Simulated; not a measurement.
# Ta2CF2 MXene monolayer in a perpendicular field

What dipole does a perpendicular field induce in the Ta2CF2 MXene monolayer? A positive field points along +c.

Program: an electronic-structure code. Level of theory: plane-wave DFT, PBE-D3(BJ), built-in PAW, in the first sound run; inputs show where later runs differ. Results are calculated unless marked as measured.

This is a report of a sequence of runs, with most program output left out.

## (1) The starting structure

The cell holds 5 atoms: 2 F, 2 Ta and 1 C. Cell: a = 3.226 Å, b = 3.226 Å, c = 39.986 Å, α = 90.0°, β = 90.0°, γ = 120.0°. Vacuum lies along c.

## (2) Relaxation

The starting cell is a guess, so the in-plane lattice and the atoms are relaxed first, with the slab cut off from its images along the normal.

Input file input.yaml:

```yaml
crystal:
  lattice:
    - [3.22608, 0.0, 0.0]
    - [-1.61304, 2.7938672346, 0.0]
    - [0.0, 0.0, 39.9857500326]
  atoms:
    - { symbol: F, position: [0.3333333333, 0.6666666667, 0.4439081419] }
    - { symbol: Ta, position: [0.6666666667, 0.3333333333, 0.4681655285] }
    - { symbol: C, position: [0.0, 0.0, 0.5] }
    - { symbol: Ta, position: [0.3333333333, 0.6666666667, 0.5318344715] }
    - { symbol: F, position: [0.6666666667, 0.3333333333, 0.5560918581] }
  periodic: [true, true, false]
kpoints:
  mp_grid: { grid: [12, 12, 1] }
hamiltonian:
  xc: pbe
  dispersion: d3bj
scf:
  occupations: { method: fermi_dirac, width: 0.05 }
  convergence: { dr2_threshold: 1.0e-09 }
relax:
  f_tol: 0.004
  max_steps: 90
  cell: {}
output:
  write_potential: true
  write_density: true
  volumetric_format: npy
```

On the command line:

```sh
$ dft run input.yaml --threads 4 --pin off --max-ram 6144MiB --backend cpu --events-out ev --progress --plain --runs-dir out
```

Wall time 35 s (4 threads of Arm Neoverse V1, shared host); peak memory 0.75 GiB; 2.2 min of CPU time.

The steps of the relaxation:

```tsv
step	energy less that of the first step (eV)	largest force component (eV/Å)	volume (Å³)
1	0.0000	7.7786	360.40
2	-2.4664	1.8406	360.40
3	-2.7443	1.1340	350.11
4	-2.7661	0.3364	351.85
5	-2.7717	0.0110	350.88
6	-2.7716	0.0201	350.93
7	-2.7716	0.0001	350.97
8*	-2.7672	0.0004	350.97
9	-2.7674	0.0020	350.73
10*	-2.7672	0.0021	350.73
```

Relaxation steps marked * repeat the geometry before them on a plane-wave basis chosen anew for their cell, so energy and pressure can jump there.

The run keeps the 12 symmetry operations that it works with, so distortions that break them were not tested.

```tsv
cell as run	before	after	change
a (Å)	3.226	3.182	-1.4 %
b (Å)	3.226	3.182	-1.4 %
```

The atoms that moved most (Å, along periodic axes as changes of fractional coordinates times the final cell, across vacuum about the mean position):

```tsv
atom	dx	dy	dz	length
F1	0.000	0.000	-0.259	0.259
F5	0.000	0.000	0.259	0.259
Ta4	0.000	0.000	-0.179	0.179
Ta2	0.000	0.000	0.179	0.179
```

Final coordinates:

```xyz
5
Lattice="3.1825 0.0000 0.0000 -1.5912 2.7561 0.0000 0.0000 0.0000 39.9858" Properties=species:S:1:pos:R:3
F     0.0000    1.8374   17.4911
Ta    1.5912    0.9187   18.8989
C     0.0000    0.0000   19.9929
Ta    0.0000    1.8374   21.0869
F     1.5912    0.9187   22.4946
```

This step gave:

| Item | Value |
| --- | --- |
| energy at zero smearing | -21735.5020 eV |

The lattice constant a goes from 3.226 to 3.182 Å.

## (3) Atoms held, field 0, start network

A sawtooth potential applies the field, turning back in the middle of the vacuum. With the dipole correction the typed value is the field outside the slab. The induced dipole is small, so the SCF threshold is tight.

The cell differs from the one that the last finished run ended in (c 39.986 → 23.004 Å).

Input file input.yaml:

```yaml
crystal:
  lattice:
    - [3.1824949946, 0.0, 0.0]
    - [-1.5912474973, 2.7561215128, 0.0]
    - [0.0, 0.0, 23.0035240527]
  atoms:
    - { symbol: F, position: [0.3333333333, 0.6666666667, 0.3912444015] }
    - { symbol: Ta, position: [0.6666666667, 0.3333333333, 0.4524431154] }
    - { symbol: C, position: [0.0, 0.0, 0.5] }
    - { symbol: Ta, position: [0.3333333333, 0.6666666667, 0.5475568846] }
    - { symbol: F, position: [0.6666666667, 0.3333333333, 0.6087555985] }
kpoints:
  mp_grid: { grid: [18, 18, 1] }
  band_path:
    path: [[0, 0, 0], [0.5, 0, 0], [0.33333333, 0.33333333, 0], [0, 0, 0]]
    npoints: 16
hamiltonian:
  xc: pbe
  dispersion: d3bj
scf:
  occupations: { method: fermi_dirac, width: 0.02585 }
  convergence: { dr2_threshold: 1.0e-10 }
efield:
  axis: 3
  dipole_correction: true
  ramp_position: 0.97
  ramp_width: 0.06
  amplitude: 0
output:
  dos: { projected: true, e_range: [-6, 5] }
  bader: true
  write_potential: true
  write_density: true
  volumetric_format: npy
  elf: true
```

It took 22 s on 4 threads; peak memory 0.59 GiB.

This step gave:

* energy at zero smearing: -21735.4931 eV
* work function, upper face: 3.830 eV
* dipole along the normal: -1.36e-7 e·Å

Running mean over a fixed 2.7 Å (it still follows the layers) of the planar mean; the ramp of the sawtooth is left out. The electron's electrostatic potential energy less the Fermi level by z:

```tsv
z (Å)	electron's electrostatic potential energy less the Fermi level (eV)
3.5	3.83
4.0	3.83
4.5	3.83
5.0	3.83
5.5	3.83
6.0	3.83
6.5	3.81
7.0	3.67
7.5	2.63
8.0	0.718
8.5	-1.55
9.0	-5.22
9.5	-9.07
10.0	-11.6
10.5	-13.0
11.0	-14.3
11.5	-15.5
12.0	-14.4
12.5	-13.0
13.0	-11.7
13.5	-9.09
14.0	-5.25
14.5	-1.57
15.0	0.704
15.5	2.62
16.0	3.66
16.5	3.81
17.0	3.83
17.5	3.83
18.0	3.83
18.5	3.83
19.0	3.83
19.5	3.83
```

The density of states has structure finer than the step of the table below, so its rows give means over 0.25 eV, whole bins alone (the curve runs from -6 to 1.03 eV). Peaks (eV: height): -5.810: 5.59, -5.720: 6.79, -5.260: 8.14, -5.120: 7.10, -2.500: 2.29, -0.600: 2.26, 0.780: 3.79.

Density of states against energy, zero at the Fermi level; means over each step:

energy (eV), density of states (states/eV a cell) and a bar:
```
    -5.75       4.32 ######################
    -5.50       3.49 #################
    -5.25       6.02 ##############################
    -5.00       1.92 ##########
    -4.75       0.00 
    -4.50       0.00 
    -4.25       0.00 
    -4.00       0.31 ##
    -3.75       0.68 ###
    -3.50       0.76 ####
    -3.25       0.83 ####
    -3.00       0.93 #####
    -2.75       1.08 #####
    -2.50       1.45 #######
    -2.25       1.01 #####
    -2.00       0.52 ###
    -1.75       0.55 ###
    -1.50       1.72 #########
    -1.25       1.12 ######
    -1.00       0.87 ####
    -0.75       0.94 #####
    -0.50       1.57 ########
    -0.25       1.19 ######
     0.00       1.03 #####
     0.25       0.98 #####
     0.50       0.93 #####
     0.75       2.50 ############
```

Projected DOS per atom over height of the atomic layer and energy from the Fermi level. Layers: F Ta C Ta F from below.

Ten even steps from '_' (0.00 states/eV) to '@' (3.00 states/eV), each cell a mean:
```
__--__--__
__..__..__
__..__..__
__..__..__
__::__::__
__..__..__
__..__..__
__::__::__
__..__..__
__________
__..__..__
__..__..__
__..__..__
__..__..__
__..__..__
__________
__________
__________
__________
__--@@--__
..::++::..
..::==::..
```
Columns: height of the atomic layer (Å) from 9 to 14.0 (not evenly spaced); rows upwards: energy from the Fermi level (eV) from -5.96 to 0.97.

The electronic bands at the labelled points (eV, zero at the Fermi level):

```tsv
point	band 19	band 20	band 21	band 22	band 23	band 24	band 25	band 26
Γ	-5.17	-5.17	-1.74	-1.74	-0.61	0.60	1.32	1.32
halfway	-5.65	-5.25	-3.09	-0.42	-0.30	0.77	1.43	1.74
M	-5.07	-5.04	-4.05	1.55	1.68	1.80	2.10	2.75
halfway	-5.79	-5.08	-2.91	0.14	0.90	1.86	2.10	2.74
K	-6.18	-5.10	-1.17	-0.65	-0.65	1.99	2.12	2.12
halfway	-5.68	-5.52	-2.44	-1.70	0.83	1.25	1.46	1.76
Γ	-5.17	-5.17	-1.74	-1.74	-0.61	0.60	1.32	1.32
```

Electrostatic potential energy in the ca plane at fractional y = 0.333, with atoms of Ta and F within 0.2 Å of it. With pseudopotentials it is smooth inside the atoms' cores, unlike the true potential.

Ten even steps from '0' (-44 eV) to '9' (6 eV), each cell a mean:
```
99999999999999999875324788878888999999999999
99999999999999999861000488888511699999999999
99999999999999999850000379998300499999999999
99999999999999999862001588888622799999999999
99999999999999999875435788777888999999999999
99999999999999999988778887656889999999999999
99999999999999999998888876556789999999999999
99999999999999999988777887667889999999999999
```
Columns run along c (16.0 Å, from fractional 0.13 to 0.82 of the cell; values clipped at the 3rd and 97th percentile), rows up along a (3.2 Å). Atoms in or near the plane, at fractional coordinates: Ta at (0.45, 0.67), F at (0.61, 0.67).

Valence density in the ca plane at fractional y = 0.333, with atoms of Ta and F within 0.2 Å of it. It is the smooth field of the valence electrons, not physical close to the nuclei.

Ten steps, logarithmic in the rise over the least value, from '0' (0 e/Å³) to '9' (11 e/Å³), each cell a mean:
```
00000000000000001124665333222344310000000000
00000000000000000136787532223688620000000000
00000000000000000147777532223799730000000000
00000000000000000136777432223578520000000000
00000000000000001124554333322344210000000000
00000000000000012222233334443211000000000000
00000000000000012322223344443210000000000000
00000000000000012222333333433211100000000000
```
Columns run along c (16.0 Å, from fractional 0.13 to 0.82 of the cell), rows up along a (3.2 Å). Atoms in or near the plane, at fractional coordinates: Ta at (0.45, 0.67), F at (0.61, 0.67).

ELF in the ca plane at fractional y = 0.333, with atoms of Ta and F within 0.2 Å of it. It is the smooth field of the valence electrons, not physical close to the nuclei.

Ten even steps from '0' (0.00) to '9' (0.82), each cell a mean:
```
00000000000000001113664354211488741000000000
00000000000000000038767434213899973100000000
00000000000000000158327523214977984100000000
00000000000000000028777334213899963100000000
00000000000000012113553354211377631000000000
00000000000000135521124663332111100000000000
00000000000000246631246763343100000000000000
00000000000000134421124663221112200000000000
```
Columns run along c (16.0 Å, from fractional 0.13 to 0.82 of the cell), rows up along a (3.2 Å). Atoms in or near the plane, at fractional coordinates: Ta at (0.45, 0.67), F at (0.61, 0.67).

The work function of the upper face is 3.83 eV.

## (4) Single point, field 0.1 V/Å

input.yaml, as its differences from that of step 3:

```diff
@@ -25,8 +25,6 @@
   dipole_correction: true
-  ramp_position: 0.97
-  ramp_width: 0.06
-  amplitude: 0
+  ramp_position: 0.9248
+  ramp_width: 0.1504
+  amplitude: 0.1
 output:
-  dos: { projected: true, e_range: [-6, 5] }
-  bader: true
   write_potential: true
@@ -34,2 +32 @@
   volumetric_format: npy
-  elf: true
```

Elapsed: 10 s, on 4 threads; peak memory 0.57 GiB.

The dipole is 0.0257 e·Å.

## (5) Atoms held, field -0.1 V/Å

input.yaml, as its differences from that of step 4:

```diff
@@ -27,3 +27,3 @@
   ramp_width: 0.1504
-  amplitude: 0.1
+  amplitude: -0.1
 output:
```

The job ended after 10 s (4 threads; peak memory 0.57 GiB; 40 s of CPU time).

The dipole is -0.0257 e·Å.

## (6) Atoms held, field 0.5 V/Å

input.yaml, as its differences from that of step 5:

```diff
@@ -25,5 +25,5 @@
   dipole_correction: true
-  ramp_position: 0.9248
-  ramp_width: 0.1504
-  amplitude: -0.1
+  ramp_position: 0.8538
+  ramp_width: 0.2924
+  amplitude: 0.5
 output:
```

Run time: 11 s. Hardware: 4 threads; peak memory 0.57 GiB; 41 s of CPU time.

The dipole is 0.129 e·Å.

## (7) Single point, field -0.3 V/Å

input.yaml, as its differences from that of step 6:

```diff
@@ -25,6 +25,8 @@
   dipole_correction: true
-  ramp_position: 0.8538
-  ramp_width: 0.2924
-  amplitude: 0.5
+  ramp_position: 0.9217
+  ramp_width: 0.1567
+  amplitude: -0.3
 output:
+  dos: { projected: true, e_range: [-6, 5] }
+  bader: true
   write_potential: true
@@ -32 +34,2 @@
   volumetric_format: npy
+  elf: true
```

Run time: 24 s. Hardware: 4 threads; peak memory 0.58 GiB; 95 s of CPU time.

The dipole is -0.0772 e·Å.

## (8) Response, atoms held

This step: plane-wave DFT, PBE-D3(BJ), built-in PAW; response to a field along the normal, atoms held.

The dipoles give the slope, and the difference of two potentials shows where the field is screened.

Numbers from this step:

- equivalent conductor thickness p/(ε₀AE): 5.307 Å
- distance between the outer atoms: 5.004 Å

The dipole of the cell by applied field:

```tsv
applied field (V/Å)	dipole of the cell (e·Å)
-0.300	-0.0772
-0.100	-0.0257
0.000	-1.4e-7
0.100	0.0257
0.500	0.129
```

Local field over the applied field, running mean. From the potentials at -0.1 and 0.1 V/Å; running mean over 2.5 Å. Local field over applied field against z:

```tsv
z (Å)	local field over applied field
4.5	1.000
5.0	1.000
5.5	0.999
6.0	0.996
6.5	0.985
7.0	0.950
7.5	0.869
8.0	0.748
8.5	0.604
9.0	0.450
9.5	0.297
10.0	0.176
10.5	0.0865
11.0	0.0313
11.5	0.00771
12.0	0.0310
12.5	0.0860
13.0	0.176
13.5	0.296
14.0	0.449
14.5	0.603
15.0	0.747
15.5	0.868
16.0	0.950
16.5	0.985
17.0	0.996
17.5	0.999
18.0	1.000
18.5	1.000
```

Electrons, planar mean, per unit field. Induced electron density against z:

```tsv
z (Å)	induced electron density (e/Å³ per V/Å)
4.03	1.1e-7
4.46	3.8e-7
4.89	8.8e-7
5.18	1.8e-6
5.61	5.4e-6
6.04	1.6e-5
6.47	5.0e-5
6.90	1.6e-4
7.19	3.2e-4
7.62	9.0e-4
8.05	0.00219
8.48	0.00320
8.91	0.00137
9.35	0.00132
9.63	6.1e-4
10.06	0.00131
10.50	0.00119
10.93	6.8e-4
11.36	3.7e-4
11.65	-3.7e-4
12.08	-6.8e-4
12.51	-0.00119
12.94	-0.00131
13.37	-6.1e-4
13.66	-0.00132
14.09	-0.00137
14.52	-0.00320
14.95	-0.00219
15.38	-9.0e-4
15.81	-3.2e-4
16.10	-1.6e-4
16.53	-5.0e-5
16.97	-1.6e-5
17.40	-5.4e-6
17.83	-1.8e-6
18.12	-8.8e-7
18.55	-3.8e-7
18.98	-1.1e-7
```

By hand: between -0.1 and 0.1 V/Å the dipole changes by 0.05145 e·Å, a slope of 0.2573 e·Å²/V. A perfect conductor of thickness t has p = ε₀AEt, so t = 180.95 × 0.2573 / 8.771 = 5.31 Å (e/ε₀ = 180.95 V·Å, A in Å²).

The induced dipole is that of a conductor 5.31 Å thick.

## (9) Field on, atoms free, field 0.1 V/Å

This step: plane-wave DFT, PBE-D3(BJ), built-in PAW.

Now the atoms may follow the field. A weak field makes forces of meV/Å to tens of meV/Å, so the force tolerance is set well below the usual one.

input.yaml, the sections that differ from step 7:

```yaml
kpoints:
  mp_grid: { grid: [12, 12, 1] }
efield:
  axis: 3
  dipole_correction: true
  ramp_position: 0.9248
  ramp_width: 0.1504
  amplitude: 0.1
relax:
  f_tol: 0.001
  max_steps: 60
output:
  write_potential: true
  write_density: true
  volumetric_format: npy
# crystal, hamiltonian, scf: as in step 7
```

Run time: 12 s. Hardware: 4 threads; peak memory 0.49 GiB.

Hardly anything moved in the relaxation; the energy changed by under 0.2 meV an atom.

Numbers from this step:

* energy at zero smearing: -21735.5034 eV
* dipole along the normal: 0.02905 e·Å

The relaxation took 6 steps and lowered the energy by 1.8e-4 eV; the largest force on the free atoms ends at 1.1e-4 eV/Å.

The dipole is 0.0291 e·Å.

## (10) Relaxing in the field, field -0.1 V/Å

The opposite sign, again from the field-free geometry; the difference of the two cancels what relaxes without a field.

input.yaml, as its differences from that of step 9:

```diff
@@ -24,3 +24,3 @@
   ramp_width: 0.1504
-  amplitude: 0.1
+  amplitude: -0.1
 relax:
```

Wall time 12 s (4 threads); peak memory 0.49 GiB; 47 s of CPU time.

No atom moved by 0.005 Å in the relaxation.

This step gave:

* dipole along the normal: -0.02905 e·Å

The relaxation took 6 steps and lowered the energy by 1.8e-4 eV; the largest force on the free atoms ends at 1.1e-4 eV/Å.

The dipole is -0.0291 e·Å.

## (11) Response, atoms relaxed

This step: plane-wave DFT, PBE-D3(BJ), built-in PAW; response to a field along the normal, atoms relaxed.

The same analysis on the two relaxed runs holds the ionic part too; their mesh is coarser, so small differences from the held value can come from that.

Numbers from this step:

| Item | Value |
| --- | --- |
| equivalent conductor thickness p/(ε₀AE) | 5.994 Å |

Dipole of the cell against applied field:

```tsv
applied field (V/Å)	dipole of the cell (e·Å)
-0.1000	-0.0291
0.1000	0.0291
```

Local field over the applied field, running mean. From the potentials at -0.1 and 0.1 V/Å; running mean over 2.5 Å. Local field over applied field against z:

```tsv
z (Å)	local field over applied field
4.03	1.00
4.46	1.000
4.89	1.000
5.18	0.999
5.61	0.998
6.04	0.995
6.47	0.982
6.90	0.938
7.19	0.806
7.62	0.787
8.05	0.839
8.48	0.703
8.91	0.470
9.35	0.154
9.63	0.122
10.06	0.0692
10.50	-0.0944
10.93	-0.105
11.36	-0.158
11.65	-0.158
12.08	-0.105
12.51	-0.0944
12.94	0.0692
13.37	0.122
13.66	0.154
14.09	0.470
14.52	0.703
14.95	0.839
15.38	0.787
15.81	0.806
16.10	0.938
16.53	0.982
16.97	0.995
17.40	0.998
17.83	0.999
18.12	1.000
18.55	1.000
18.98	1.00
```

Electrons, planar mean, per unit field. The induced electron density by z:

z (Å), induced electron density (e/Å³ per V/Å) and a bar from the least value:
```
      5.0     0.0000 ###############
      5.5     0.0000 ###############
      6.0     0.0000 ###############
      6.5     0.0001 ###############
      7.0     0.0002 ###############
      7.5     0.0010 ###############
      8.0     0.0053 #################
      8.5     0.0323 ###########################
      9.0    -0.0004 ###############
      9.5    -0.0411 
     10.0    -0.0270 #####
     10.5     0.0028 ################
     11.0     0.0193 ######################
     11.5     0.0000 ###############
     12.0    -0.0192 ########
     12.5    -0.0030 ##############
     13.0     0.0267 #########################
     13.5     0.0410 ##############################
     14.0     0.0013 ###############
     14.5    -0.0326 ###
     15.0    -0.0053 #############
     15.5    -0.0011 ###############
     16.0    -0.0003 ###############
     16.5    -0.0001 ###############
     17.0     0.0000 ###############
     17.5     0.0000 ###############
     18.0     0.0000 ###############
```

The induced dipole is that of a conductor 5.99 Å thick.

## (12) Same geometry, cutoff 420 eV, functional LDA

This step: plane-wave DFT, LDA, built-in PAW.

The geometry is kept and the functional is LDA; other changes against the main runs: SCF threshold 1.0e-10 → 1.0e-09 eV, k-mesh 18×18×1 → 6×6×1 and no dispersion term, which doesn't act on the electrons.

input.yaml, the sections that differ from step 10:

```yaml
kpoints:
  mp_grid: { grid: [6, 6, 1] }
hamiltonian:
  xc: lda
scf:
  occupations: { method: fermi_dirac, width: 0.02585 }
  convergence: { dr2_threshold: 1.0e-09 }
efield:
  axis: 3
  dipole_correction: true
  ramp_position: 0.9248
  ramp_width: 0.1504
  amplitude: 0.1
# crystal, output: as in step 10
# relax: removed
```

The job ended after 1.8 s (4 threads; peak memory 0.43 GiB).

Numbers from this step:

* dipole along the normal: 0.02569 e·Å

The dipole is 0.0257 e·Å.

## (13) Same geometry, cutoff 420 eV, functional LDA (run 2)

The same run in the opposite field.

input.yaml, as its differences from that of step 12:

```diff
@@ -23,3 +23,3 @@
   ramp_width: 0.1504
-  amplitude: 0.1
+  amplitude: -0.1
 output:
```

Elapsed: 1.8 s, on 4 threads; peak memory 0.43 GiB; 6.2 s of CPU time.

The dipole is -0.0257 e·Å.

## (14) Response at this level

This step: plane-wave DFT, LDA, built-in PAW; response to a field along the normal, atoms held.

The two signs of the field give the slope at this level.

This step gave:

- equivalent conductor thickness p/(ε₀AE): 5.300 Å

The induced dipole is that of a conductor 5.30 Å thick.

## (15) Same geometry, cutoff 420 eV, functional PBE

This step: plane-wave DFT, PBE, built-in PAW.

The geometry is kept and the functional is PBE; other changes against the main runs: SCF threshold 1.0e-10 → 1.0e-09 eV, k-mesh 18×18×1 → 6×6×1 and no dispersion term, which doesn't act on the electrons.

input.yaml, as its differences from that of step 13:

```diff
@@ -14,3 +14,3 @@
 hamiltonian:
-  xc: lda
+  xc: pbe
 scf:
@@ -23,3 +23,3 @@
   ramp_width: 0.1504
-  amplitude: -0.1
+  amplitude: 0.1
 output:
```

Elapsed: 1.8 s, on 4 threads; peak memory 0.44 GiB.

The dipole is 0.0257 e·Å.

(Continued in part 2 of 2.)

[Logs are printed without paths, hosts, clocks, repeated set-up lines and the standing remarks that a program may print on its own settings, such as how far it seeks lower states.]

[Hosts, paths, dates, database ids (printed as entryN), source tags and the programs' standing remarks are cut or masked in the printed files.]

[Maps of the electrostatic potential energy from the program leave out the sawtooth potential of an applied field or a dipole correction, so their vacuum need not be flat; planar profiles and work functions include it.]

[The density of states shown here was stored with 400 of the rows of the run's finer table, so its peaks can read low, often by over a quarter, or be missed, and its means over a window can be off by a tenth or more.]
